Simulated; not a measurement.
**Co(0001) / 3 layers hBN / Co(0001): current against voltage**

How does Co(0001) / 3 layers hBN / Co(0001) conduct as the bias rises, and where does the voltage fall?

Program: an electronic-structure code. Level of theory: plane-wave DFT, PBE+D3(BJ), PAW files, collinear spin; relaxation of a short slab with its lowest layers held; PAW set soft_1, in the first sound run; inputs show where later runs differ. Results are calculated unless marked as measured.

Report form: the programs' logs are mostly left out.

## 1. The structure

The cell holds 14 atoms: 8 Co, 3 N and 3 B. Its edges and angles: a = 2.505 Å, b = 2.505 Å, c = 38.128 Å, α = 90.0°, β = 90.0°, γ = 120.0°. It derives from BN and Co. Vacuum lies along c.

Coordinates:

```cif
data_structure
_symmetry_space_group_name_H-M 'P 1'
_symmetry_Int_Tables_number 1
_cell_length_a 2.5054
_cell_length_b 2.5054
_cell_length_c 38.1279
_cell_angle_alpha 90.000
_cell_angle_beta 90.000
_cell_angle_gamma 120.000
_cell_volume 207.27
loop_
_atom_site_label
_atom_site_type_symbol
_atom_site_fract_x
_atom_site_fract_y
_atom_site_fract_z
_atom_site_occupancy
Co1 Co 0.33333 0.66667 0.15737 1
Co2 Co 0.00000 0.00000 0.21099 1
Co3 Co 0.33333 0.66667 0.26462 1
Co4 Co 0.00000 0.00000 0.31824 1
N5 N 0.00000 0.00000 0.37332 1
B6 B 0.33333 0.66667 0.37332 1
N7 N 0.33333 0.66667 0.46066 1
B8 B 0.00000 0.00000 0.46066 1
N9 N 0.00000 0.00000 0.54800 1
B10 B 0.33333 0.66667 0.54800 1
Co11 Co 0.00000 0.00000 0.60307 1
Co12 Co 0.33333 0.66667 0.65670 1
Co13 Co 0.00000 0.00000 0.71033 1
Co14 Co 0.33333 0.66667 0.76395 1
```

## 2. Relaxing the junction's middle

The distances at the junction aren't known in advance. A short slab of four layers a side finds them cheaply; its lowest layers are held. D3(BJ) dispersion is added in case the barrier binds weakly; it also acts between the metal's atoms, where it tends to overbind.

The input, input.yaml:

```yaml
crystal:
  lattice:
    - [2.5054, 0.0, 0.0]
    - [-1.2527, 2.1697400466, 0.0]
    - [0.0, 0.0, 38.1279]
  atoms:
    - { symbol: Co, position: [0.3333333333, 0.6666666667, 0.1573650791], spin: 2.0 }
    - { symbol: Co, position: [0.0, 0.0, 0.210991164], spin: 2.0 }
    - { symbol: Co, position: [0.3333333333, 0.6666666667, 0.2646172488], spin: 2.0 }
    - { symbol: Co, position: [0.0, 0.0, 0.3182433336], spin: 2.0 }
    - { symbol: "N", position: [0.0, 0.0, 0.3733211113] }
    - { symbol: B, position: [0.3333333333, 0.6666666667, 0.3733211113] }
    - { symbol: "N", position: [0.3333333333, 0.6666666667, 0.4606587302] }
    - { symbol: B, position: [0.0, 0.0, 0.4606587302] }
    - { symbol: "N", position: [0.0, 0.0, 0.5479963491] }
    - { symbol: B, position: [0.3333333333, 0.6666666667, 0.5479963491] }
    - { symbol: Co, position: [0.0, 0.0, 0.6030741268], spin: 2.0 }
    - { symbol: Co, position: [0.3333333333, 0.6666666667, 0.6567002117], spin: 2.0 }
    - { symbol: Co, position: [0.0, 0.0, 0.7103262965], spin: 2.0 }
    - { symbol: Co, position: [0.3333333333, 0.6666666667, 0.7639523813], spin: 2.0 }
magnetization:
  spin_polarized: true
kpoints:
  mp_grid: { grid: [12, 12, 1] }
hamiltonian:
  xc: pbe
  dispersion: d3bj
  pseudopotentials: { kind: paw, paw: { folder: soft_1 } }
scf:
  occupations: { method: fermi_dirac, width: 0.1 }
relax:
  f_tol: 0.03
  max_steps: 80
  constraints: [{ sites: [0, 1] }]
output:
  write_potential: true
  write_density: true
  volumetric_format: npy
```

The run is started by

```bash
$ dft run input.yaml --threads 4 --pin off --max-ram 15360MiB --backend cpu --events-out ev --progress --plain --runs-dir out
```

It took 4.3 min on 4 threads of Arm Neoverse V1, shared host; peak memory 1.2 GiB.

The steps of the relaxation:

```csv
step,energy less that of the first step (eV),largest force component (eV/Å)
1,0.0000,1.3283
2,-0.2386,0.5050
3,-0.3004,0.1404
4,-0.3043,0.0783
5,-0.3104,0.0212
6,-0.3141,0.0327
7,-0.3151,0.0148
```

The atoms that moved most (Å):

```csv
atom,dx,dy,dz,length
Co14,0.000,0.000,-0.761,0.761
Co13,0.000,0.000,-0.655,0.655
Co12,0.000,0.000,-0.627,0.627
N9,0.000,0.000,-0.518,0.518
Co11,0.000,0.000,-0.505,0.505
B10,0.000,0.000,-0.395,0.395
N7,0.000,0.000,-0.336,0.336
B8,0.000,0.000,-0.336,0.336
```

Final coordinates:

```cif
data_structure
_symmetry_space_group_name_H-M 'P 1'
_symmetry_Int_Tables_number 1
_cell_length_a 2.5054
_cell_length_b 2.5054
_cell_length_c 38.1279
_cell_angle_alpha 90.000
_cell_angle_beta 90.000
_cell_angle_gamma 120.000
_cell_volume 207.27
loop_
_atom_site_label
_atom_site_type_symbol
_atom_site_fract_x
_atom_site_fract_y
_atom_site_fract_z
_atom_site_occupancy
Co1 Co 0.33333 0.66667 0.15737 1
Co2 Co 0.00000 0.00000 0.21099 1
Co3 Co 0.33333 0.66667 0.26348 1
Co4 Co 0.00000 0.00000 0.31399 1
N5 N 0.00000 0.00000 0.36937 1
B6 B 0.33333 0.66667 0.36616 1
N7 N 0.33333 0.66667 0.45184 1
B8 B 0.00000 0.00000 0.45185 1
N9 N 0.00000 0.00000 0.53442 1
B10 B 0.33333 0.66667 0.53763 1
Co11 Co 0.00000 0.00000 0.58982 1
Co12 Co 0.33333 0.66667 0.64025 1
Co13 Co 0.00000 0.00000 0.69314 1
Co14 Co 0.33333 0.66667 0.74399 1
```

Numbers from this step:

* free energy: -42637.7050 eV
* energy at zero smearing: -42637.5792 eV
* Fermi energy: 8.151 eV
* magnetization: 13.01 μB
* absolute magnetization: 14.48 μB

The largest force component on a free atom ends at 0.015 eV/Å, under the tolerance of 0.03, after 7 steps.

## 3. The bias sweep

Bulk layers are now laid under and over the relaxed middle, so that the leads repeat exactly. The density is solved on a 9×9 mesh with one point along the slab's normal, since vacuum closes the cell; the transmission takes a finer 24×24 mesh, because tunnelling weighs small parts of the zone. The current is taken at 300 K, and the energy step of 0.036 eV resolves that Fermi function; the density is filled with the wider smearing of 0.1 eV, which the coarser mesh needs. The outer part of each lead acts as a reservoir.

This step: plane-wave DFT, PBE, PAW files, collinear spin; density and current solved under bias between two reservoirs (Landauer), middle relaxed in a short slab, bulk layers laid on; PAW set soft_1.

System of this step: Co(0001) / 3 layers hBN / Co(0001). The cell holds 31 atoms: 25 Co, 3 N and 3 B. Its edges and angles: a = 2.505 Å, b = 2.505 Å, c = 71.260 Å, α = 90.0°, β = 90.0°, γ = 120.0°. It derives from BN and Co. Regions: left lead, 13 atoms (13 Co); barrier, 6 atoms (3 N and 3 B); right lead, 12 atoms (12 Co). Vacuum lies along c.

The input, input.yaml:

```yaml
crystal:
  lattice:
    - [2.5054, 0.0, 0.0]
    - [-1.2527, 2.1697400466, 0.0]
    - [0.0, 0.0, 71.259678537]
  atoms:
    - { symbol: Co, position: [0.0, 0.0, 0.0982322703], spin: 2.0 }
    - { symbol: Co, position: [0.3333333333, 0.6666666667, 0.1269252147], spin: 2.0 }
    - { symbol: Co, position: [0.0, 0.0, 0.1556181592], spin: 2.0 }
    - { symbol: Co, position: [0.3333333333, 0.6666666667, 0.1843111037], spin: 2.0 }
    - { symbol: Co, position: [0.0, 0.0, 0.2130040482], spin: 2.0 }
    - { symbol: Co, position: [0.3333333333, 0.6666666667, 0.2416969927], spin: 2.0 }
    - { symbol: Co, position: [0.0, 0.0, 0.2703899371], spin: 2.0 }
    - { symbol: Co, position: [0.3333333333, 0.6666666667, 0.2990828816], spin: 2.0 }
    - { symbol: Co, position: [0.0, 0.0, 0.3277758261], spin: 2.0 }
    - { symbol: Co, position: [0.3333333333, 0.6666666667, 0.3564687706], spin: 2.0 }
    - { symbol: Co, position: [0.0, 0.0, 0.3851617151], spin: 2.0 }
    - { symbol: Co, position: [0.3333333333, 0.6666666667, 0.4132452011], spin: 2.0 }
    - { symbol: Co, position: [0.0, 0.0, 0.4402697233], spin: 2.0 }
    - { symbol: "N", position: [0.0, 0.0, 0.4699029192] }
    - { symbol: B, position: [0.3333333333, 0.6666666667, 0.4681858355] }
    - { symbol: "N", position: [0.3333333333, 0.6666666667, 0.5140267905] }
    - { symbol: B, position: [0.0, 0.0, 0.5140335911] }
    - { symbol: "N", position: [0.0, 0.0, 0.5582142962] }
    - { symbol: B, position: [0.3333333333, 0.6666666667, 0.5599311729] }
    - { symbol: Co, position: [0.0, 0.0, 0.5878586483], spin: 2.0 }
    - { symbol: Co, position: [0.3333333333, 0.6666666667, 0.6148382849], spin: 2.0 }
    - { symbol: Co, position: [0.0, 0.0, 0.6435312294], spin: 2.0 }
    - { symbol: Co, position: [0.3333333333, 0.6666666667, 0.6722241739], spin: 2.0 }
    - { symbol: Co, position: [0.0, 0.0, 0.7009171184], spin: 2.0 }
    - { symbol: Co, position: [0.3333333333, 0.6666666667, 0.7296100629], spin: 2.0 }
    - { symbol: Co, position: [0.0, 0.0, 0.7583030073], spin: 2.0 }
    - { symbol: Co, position: [0.3333333333, 0.6666666667, 0.7869959518], spin: 2.0 }
    - { symbol: Co, position: [0.0, 0.0, 0.8156888963], spin: 2.0 }
    - { symbol: Co, position: [0.3333333333, 0.6666666667, 0.8443818408], spin: 2.0 }
    - { symbol: Co, position: [0.0, 0.0, 0.8730747853], spin: 2.0 }
    - { symbol: Co, position: [0.3333333333, 0.6666666667, 0.9017677297], spin: 2.0 }
magnetization:
  spin_polarized: true
kpoints:
  mp_grid: { grid: [9, 9, 1] }
hamiltonian:
  xc: pbe
  pseudopotentials: { kind: paw, paw: { folder: soft_1 } }
scf:
  occupations: { method: fermi_dirac, width: 0.1 }
  max_iter: 80
output:
  current_voltage:
    leads: [[4, 6], [25, 27]]
    bias: [0.25, 0.5, 1.0]
    kmesh: [24, 24]
    de: 0.036
    electrode_ends: [12, 19]
  write_potential: true
  write_density: true
  volumetric_format: npy
  elf: true
```

Run time: 43 min. Hardware: 4 threads; peak memory 5 GiB.

Numbers from this step:

```
free energy                               : -129778.6645 eV
energy at zero smearing                   : -129778.2560 eV
Fermi energy                              : 13.34 eV
magnetization                             : 39.49 μB
absolute magnetization                    : 44.00 μB
conductance at 0 V                        : 5.78e11 S/m²
conductance at 0 V per cell               : 4.06e-4 G₀
current at 0.25 V                         : 7.76e-9 A
voltage drop at 0.25 V                    : 0.2495 V
current at 0.5 V                          : 1.46e-8 A
voltage drop at 0.5 V                     : 0.4991 V
current at 1 V                            : 2.61e-8 A
voltage drop at 1 V                       : 0.9981 V
cell area                                 : 5.436 Å²
I/V at the lowest positive bias, per cell : 4.01e-4 G₀
```

Cell area 5.436 Å². The current through one cell by bias:

```csv
bias (V),I (nA),current ampere up (nA),current_ampere down (nA)
0.000,0,0,0
0.250,7.76,5.79,1.97
0.500,14.6,11.3,3.30
1.000,26.1,21.2,4.93
```

Curves for up to five of the biases; the window between the two Fermi levels is ±V/2. The transmission per spin, zone mean, spin up by energy, zero at the mean Fermi level; read off at these points:

```csv
energy (eV),0 V,0.25 V,0.5 V,1 V
-0.792,-,-,-,3.3e-4
-0.720,-,-,-,4.1e-4
-0.648,-,-,-,4.3e-4
-0.612,-,-,-,3.7e-4
-0.540,-,-,0.00123,4.3e-4
-0.468,-,-,5.3e-4,4.8e-4
-0.396,-,6.0e-4,5.3e-4,5.1e-4
-0.360,-,6.0e-4,5.8e-4,5.4e-4
-0.288,6.3e-4,6.0e-4,5.8e-4,5.5e-4
-0.216,6.2e-4,6.2e-4,5.7e-4,5.4e-4
-0.144,6.1e-4,6.1e-4,5.7e-4,5.7e-4
-0.108,6.2e-4,6.1e-4,5.9e-4,5.5e-4
-0.036,6.1e-4,6.0e-4,5.9e-4,5.4e-4
0.000,6.1e-4,6.0e-4,5.9e-4,5.4e-4
0.036,6.0e-4,5.9e-4,5.9e-4,5.2e-4
0.108,6.0e-4,5.9e-4,5.7e-4,5.3e-4
0.144,5.9e-4,5.9e-4,5.8e-4,5.5e-4
0.216,5.9e-4,5.9e-4,5.8e-4,5.5e-4
0.288,6.0e-4,5.8e-4,5.8e-4,5.5e-4
0.360,-,5.9e-4,5.7e-4,5.4e-4
0.396,-,5.9e-4,5.6e-4,5.4e-4
0.468,-,-,5.6e-4,5.4e-4
0.540,-,-,5.7e-4,5.4e-4
0.612,-,-,-,5.4e-4
0.648,-,-,-,5.4e-4
0.720,-,-,-,5.3e-4
0.792,-,-,-,5.4e-4
```

Curves for up to five of the biases; the window between the two Fermi levels is ±V/2. Transmission per spin, zone mean, spin down against energy, zero at the mean Fermi level; read off at these points:

```csv
energy (eV),0 V,0.25 V,0.5 V,1 V
-0.792,-,-,-,2.6e-5
-0.720,-,-,-,4.3e-5
-0.648,-,-,-,6.3e-5
-0.540,-,-,8.3e-5,6.4e-5
-0.468,-,-,9.1e-5,7.2e-5
-0.396,-,1.9e-4,1.4e-4,9.2e-5
-0.324,-,2.3e-4,2.2e-4,1.3e-4
-0.252,2.7e-4,1.5e-4,2.3e-4,8.8e-5
-0.180,3.2e-4,1.3e-4,1.6e-4,1.1e-4
-0.144,2.2e-4,1.4e-4,1.7e-4,1.2e-4
-0.108,2.4e-4,1.7e-4,1.6e-4,1.3e-4
-0.072,2.3e-4,2.2e-4,1.5e-4,1.7e-4
0.000,1.6e-4,2.0e-4,1.8e-4,1.1e-4
0.072,2.2e-4,1.9e-4,2.0e-4,1.4e-4
0.144,2.9e-4,1.7e-4,1.6e-4,7.2e-5
0.252,2.6e-4,1.8e-4,1.7e-4,1.0e-4
0.324,-,2.3e-4,2.5e-4,1.6e-4
0.396,-,3.1e-4,2.5e-4,1.8e-4
0.468,-,-,1.6e-4,2.7e-4
0.540,-,-,2.6e-4,2.7e-4
0.648,-,-,-,4.1e-4
0.720,-,-,-,8.4e-4
0.792,-,-,-,5.7e-4
```

Table of open channels of the leads at 0 V, zone mean by energy, zero at the Fermi level:

```csv
energy (eV),channels left up,channels_left down,channels right up,channels_right down
-0.288,0.533,1.23,0.533,1.23
-0.252,0.531,1.26,0.531,1.26
-0.216,0.531,1.29,0.531,1.29
-0.180,0.594,1.26,0.594,1.26
-0.144,0.562,1.27,0.562,1.29
-0.108,0.583,1.28,0.583,1.28
-0.072,0.583,1.24,0.583,1.24
-0.036,0.583,1.30,0.583,1.30
0.000,0.583,1.28,0.583,1.28
0.036,0.583,1.32,0.583,1.32
0.072,0.573,1.28,0.573,1.28
0.108,0.573,1.31,0.573,1.31
0.144,0.562,1.31,0.562,1.31
0.180,0.542,1.26,0.542,1.26
0.216,0.562,1.22,0.562,1.22
0.252,0.604,1.24,0.604,1.24
0.288,0.604,1.20,0.604,1.20
```

The Hartree potential energy less that at 0 V, planar mean by z:

```csv
z (Å),0.25 V (eV),0.5 V (eV),1 V (eV)
0.0,-0.0037,-0.007,-0.0167
2.5,0.0555,0.111,0.223
5.0,0.111,0.223,0.446
7.5,0.121,0.243,0.485
10.0,0.122,0.243,0.486
12.5,0.121,0.243,0.486
15.0,0.121,0.243,0.486
17.5,0.121,0.242,0.485
20.0,0.121,0.243,0.485
22.5,0.121,0.243,0.486
25.0,0.121,0.243,0.486
27.5,0.121,0.243,0.486
30.0,0.121,0.242,0.484
32.5,0.114,0.229,0.458
35.0,0.0532,0.107,0.217
37.5,-0.0189,-0.0373,-0.0719
40.0,-0.115,-0.230,-0.458
42.5,-0.129,-0.258,-0.516
45.0,-0.128,-0.257,-0.514
47.5,-0.129,-0.257,-0.514
50.0,-0.128,-0.257,-0.514
52.5,-0.128,-0.256,-0.512
55.0,-0.128,-0.256,-0.513
57.5,-0.129,-0.257,-0.514
60.0,-0.129,-0.257,-0.514
62.5,-0.129,-0.258,-0.514
65.0,-0.129,-0.259,-0.518
67.5,-0.0915,-0.183,-0.374
70.0,-0.0333,-0.0664,-0.137
```

Spin density in the ca plane at fractional y = 1.000, with atoms of Co and N and B within 0.2 Å of it.

Values in e/Å³, 5 rows by 16 columns, each cell a mean:
```
0.0 0.0 0.0 0.0 0.0 0.0 0.0 0.0 0.2 1.3 0.0 0.0 0.3 1.3 0.0 0.0
0.0 0.0 0.0 0.0 0.0 0.0 0.0 0.0 0.0 0.1 0.0 0.1 0.0 0.1 0.0 0.1
0.0 0.0 0.0 0.0 0.0 0.0 0.0 0.0 0.0 0.0 0.0 0.1 0.0 0.0 0.0 0.1
0.0 0.0 0.0 0.0 0.0 0.0 0.0 0.0 0.1 0.3 0.0 0.0 0.1 0.3 0.0 0.0
0.0 0.0 0.0 0.0 0.0 0.0 0.0 0.0 0.4 2.4 0.0 0.0 0.4 2.4 0.0 0.0
```
Columns run along c (16.0 Å, from fractional 0.46 to 0.69 of the cell), rows up along a (2.5 Å). Atoms in or near the plane, at fractional coordinates: N at (0.47, 0.00), B at (0.51, 0.00), N at (0.56, 0.00), Co at (0.59, 0.00), Co at (0.64, 0.00).

ELF in the ca plane at fractional y = 1.000, with atoms of Co and N and B within 0.2 Å of it. It is the smooth field of the valence electrons, not physical close to the nuclei.

Ten even steps from '0' (0.02) to '9' (0.82), each cell a mean:
```
33323674233333247631684796102321231028955851
22322342232223224321599985003677752016999841
22222222222222222222478862003789862003688632
22133223312222332332234420003688762001344322
22232222322222322222356641003688862002566432
22222332222222223321589984003689852015899841
23323553233233236521686896102444441027977851
34324884234343248731760597102200021028922751
```
Columns run along c (16.0 Å, from fractional 0.36 to 0.58 of the cell), rows up along a (2.5 Å). Atoms in or near the plane, at fractional coordinates: Co at (0.39, 0.00), Co at (0.44, 0.00), N at (0.47, 0.00), B at (0.51, 0.00), N at (0.56, 0.00).

Valence density in the ca plane at fractional y = 1.000, with atoms of Co and N and B within 0.2 Å of it. It is the smooth field of the valence electrons, not physical close to the nuclei.

Ten steps, logarithmic in the rise over the least value, from '0' (0 e/Å³) to '9' (38 e/Å³), each cell a mean:
```
11115885211111258851244421000112100001344312
11113553111111135531134320000122210000233211
21111221111221112210122210000122210000122111
32111111112321111110111100000122210000111100
32111111112321111110112100000122210000112110
11112442111111124321123210000122210000233211
11114775111111258741234420000122110001344311
11125996211111269952244431000111100001344322
```
Columns run along c (16.0 Å, from fractional 0.36 to 0.58 of the cell), rows up along a (2.5 Å). Atoms in or near the plane, at fractional coordinates: Co at (0.39, 0.00), Co at (0.44, 0.00), N at (0.47, 0.00), B at (0.51, 0.00), N at (0.56, 0.00).

The biased cycles converged, and the potential of a lead differs from one period to the next by at most 21 meV, within some hundredths of an eV as wanted.

By hand: at 1 V the transmission averages 3.3e-4 per spin between −V/2 and V/2, so I ≈ G0 T V = 7.748×10⁻⁵ S × 3.3e-4 × 1 V = 2.6e-8 A, against 2.6e-8 A from the program's sum.

## 4. Differences of the sweep

This step: plane-wave DFT, PBE, PAW files, collinear spin; density and current solved under bias between two reservoirs (Landauer), differences of the sweep; PAW set soft_1.

Table of dI/dV by differences by bias:

```csv
bias (V),dI/dV by differences (G0 a cell)
0.125,4.0e-4
0.375,3.5e-4
0.750,3.0e-4
```

(Part 1 of 2 ends here.)

[Logs are printed without paths, hosts, clocks, repeated set-up lines and the standing remarks that a program may print on its own settings, such as how far it seeks lower states.]

[Hosts, paths, dates, database ids (printed as entryN), source tags and the programs' standing remarks are cut or masked in the printed files.]
